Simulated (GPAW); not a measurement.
## Energy mapping worked by hand: 1 ML Cr on Ta(110), 1 substrate layers

Can a spin model with one coupling foretell the energy of a further order of 1 ML Cr on Ta(110), 1 substrate layers?

Main program and level: GPAW 26.7.0; PBE; plane waves with GPAW's PAW setups, scalar-relativistic.

### Step 1. The structure

The cell holds 2 atoms: 1 Ta and 1 Cr. Cell: a = 2.860 Å, b = 2.860 Å, c = 16.149 Å, α = 90.0°, β = 90.0°, γ = 109.5°. pseudomorphic film on the substrate's lattice, hard-sphere layer spacings, unrelaxed, 14 A of vacuum. Vacuum lies along c.

As a file:

```cif
data_structure
_symmetry_space_group_name_H-M 'P 1'
_symmetry_Int_Tables_number 1
_cell_length_a 2.8601
_cell_length_b 2.8601
_cell_length_c 16.1489
_cell_angle_alpha 90.000
_cell_angle_beta 90.000
_cell_angle_gamma 109.471
_cell_volume 124.55
loop_
_atom_site_label
_atom_site_type_symbol
_atom_site_fract_x
_atom_site_fract_y
_atom_site_fract_z
_atom_site_occupancy
Ta1 Ta 0.00000 0.00000 0.43347 1
Cr2 Cr 0.50000 0.50000 0.56653 1
```

### Step 2. The parallel order

All energies count from this run.

Contents of order1.py:

```python
import json
import numpy as np
from ase import Atoms
from ase.parallel import paropen, parprint
from gpaw import GPAW

atoms = Atoms(['Ta', 'Cr'],
    cell=[[1.65128, -2.335263, 0.0],
         [1.65128, 2.335263, 0.0],
         [0.0, 0.0, 16.148871]],
    scaled_positions=[[0.0, 0.0, 0.433467],
         [0.5, 0.5, 0.566533]],
    pbc=True,
    magmoms=[0.0, 2.5])
atoms.calc = GPAW(mode={'name': 'pw', 'ecut': 550},
    xc='PBE',
    kpts={'size': (10, 10, 1), 'gamma': True},
    occupations={'name': 'fermi-dirac', 'width': 0.1},
    convergence={'density': 1e-05, 'energy': 1e-05},
    maxiter=200,
    symmetry={'tolerance': 1e-4},
    txt='order1.txt')
e = atoms.get_potential_energy(force_consistent=True)
res = {'free_energy': e, 'energy_sigma0': atoms.get_potential_energy(), 'fermi_energy': atoms.calc.get_fermi_level()}
res['moments'] = atoms.get_magnetic_moments().tolist()
res['total'] = atoms.get_magnetic_moment()
parprint('site moments (muB):', np.round(res['moments'], 3))
parprint(f"total moment: {res['total']:.3f} muB")
parprint(f'free energy: {e:.6f} eV')
atoms.calc.write('order1.gpw')
n = atoms.calc.get_pseudo_density()
up, down = (atoms.calc.get_pseudo_density(spin=i) for i in (0, 1))
np.savez('grids.npz', density=n, spin=up - down)
with paropen('results.json', 'w') as f:
    json.dump(res, f)
```

Run with:

```
$ OMP_NUM_THREADS=1 mpirun -n 2 gpaw python order1.py > order1.log
```

The program printed:

```text
site moments (muB): [-0.258  2.887]
total moment: 3.091 muB
free energy: -16.338072 eV

--- order1.txt ---
Input parameters:
  mode=PW(ecut=550),
  convergence={'density': 1e-05, 'energy': 1e-05},
  kpts=MonkhorstPack(size=(10, 10, 1), gamma=True),
  maxiter=200,
  occupations=Occupations(name='fermi-dirac', width=0.1),
  symmetry=Symmetry(tolerance=0.0001),
  xc=XC(name='PBE')

Diagonalizing LCAO Hamiltonian
[...]
|          4 |        -6.591 |     1.000 |        -6.462 |     1.000 |
|          5 |        -4.437 |     1.000 |        -3.562 |     1.000 |
[...]
|         13 |         0.490 |     0.005 |         2.546 |     0.000 |
|         14 |         3.220 |     0.000 |         3.154 |     0.000 |
|         15 |         3.568 |     0.000 |         3.792 |     0.000 |
|         16 |         3.704 |     0.000 |         3.871 |     0.000 |

No gap
No difference between direct/indirect transitions

[key lines of the parts left out:]
Free energy:     -16.338072
Converged in 24 steps
dipole moment: (-11.874236, 0.000000, 0.083724)  # |e|*Ang
Fermi level: -0.035
```

Elapsed: 65 s, on 2 MPI ranks of Arm Neoverse V1, shared host; peak memory 0.51 GiB.

Spin moment in the augmentation sphere by atom:

| atom | spin moment in the augmentation sphere (μB) |
| --- | --- |
| Ta1 | -0.26 |
| Cr2 | 2.89 |

This step gave:

```
magnetization : 3.091 μB
final state   : ferromagnetic
```

After 24 cycles the largest moment stands at 2.89 μB.

### Step 3. The orders used for the fit

The other orders were run with the same settings, on meshes that hold the same points. Free energies (smearing 0.1 eV, its entropy term included) are divided by the number of Cr atoms; q is in fractions of the reciprocal vectors of the first run's cell.

| order | atoms | mesh | free energy (eV) | eV per Cr | largest moment (μB) |
| --- | --- | --- | --- | --- | --- |
| F + | 2 | 10×10×1 | -16.3381 | -16.3381 | 2.89 |
| AF q=(0,1/2,0) +- | 4 | 10×5×1 | -32.9649 | -16.4825 | 2.91 |

### Step 4. Counting neighbours

With E = −Σ J e_i·e_j over ordered pairs of unit vectors, turning a neighbour from parallel to opposed costs 2J a Cr atom. So an order lies 2 Σ n J over the parallel one, n being the opposed neighbours in each shell.

| shell | distance (Å) | neighbours | opposed in AF q=(0,1/2,0) +- | opposed in AF q=(1/2,1/2,0) +- |
| --- | --- | --- | --- | --- |
| J1 | 2.86 | 4 | 2 | 4 |
| J2 | 3.30 | 2 | 2 | 0 |

Only J1 is kept.

### Step 5. Solving

```
2 × 2 × J1 = -144.38 meV    (AF q=(0,1/2,0) +-)
J1 = -36.10 meV
```

### Step 6. The test

The couplings now give the orders that were left out:

```
2 × 4 × (-36.10) = -288.80 meV    (AF q=(1/2,1/2,0) +-)
```

The runs themselves:

| order | atoms | mesh | free energy (eV) | eV per Cr | largest moment (μB) | over the parallel order (meV) | foretold (meV) |
| --- | --- | --- | --- | --- | --- | --- | --- |
| AF q=(1/2,1/2,0) +- | 4 | 5×10×1 | -33.2137 | -16.6069 | 2.87 | -268.79 | -288.80 |

### Step 7. Outcome

```json
{
  "J1 (Cr–Cr at 2.86 Å)": "-36.1 meV",
  "largest miss on the orders left out": "20 meV"
}
```

What this shows: The model misses the order left out by 20 meV, 7.4 % of the span of the orders, so it holds on this test. The first dropped shell that the test feels is J2 at 3.30 Å. The site moments spread by 1.2 % over the orders. In a metal couplings reach far, and the mesh was not tested. The couplings are effective ones: further shells with opposed neighbours are folded into them or show in the miss. No mean-field temperature is given: it needs a model that holds, an unfrustrated order and couplings in all three dimensions.

[Logs and program files are shortened in this print: banners, set-up blocks, solver, clock and traceback lines can be left out without a mark of their own.]

[Logs are printed without paths, hosts, clocks, repeated set-up lines and the standing remarks that a program may print on its own settings, such as how far it seeks lower states.]

[Hosts, paths, dates, database ids (printed as entryN), source tags and the programs' standing remarks are cut or masked in the printed files.]

[Where a cell is said to come from a database of computed structures, the database is the Materials Project.]
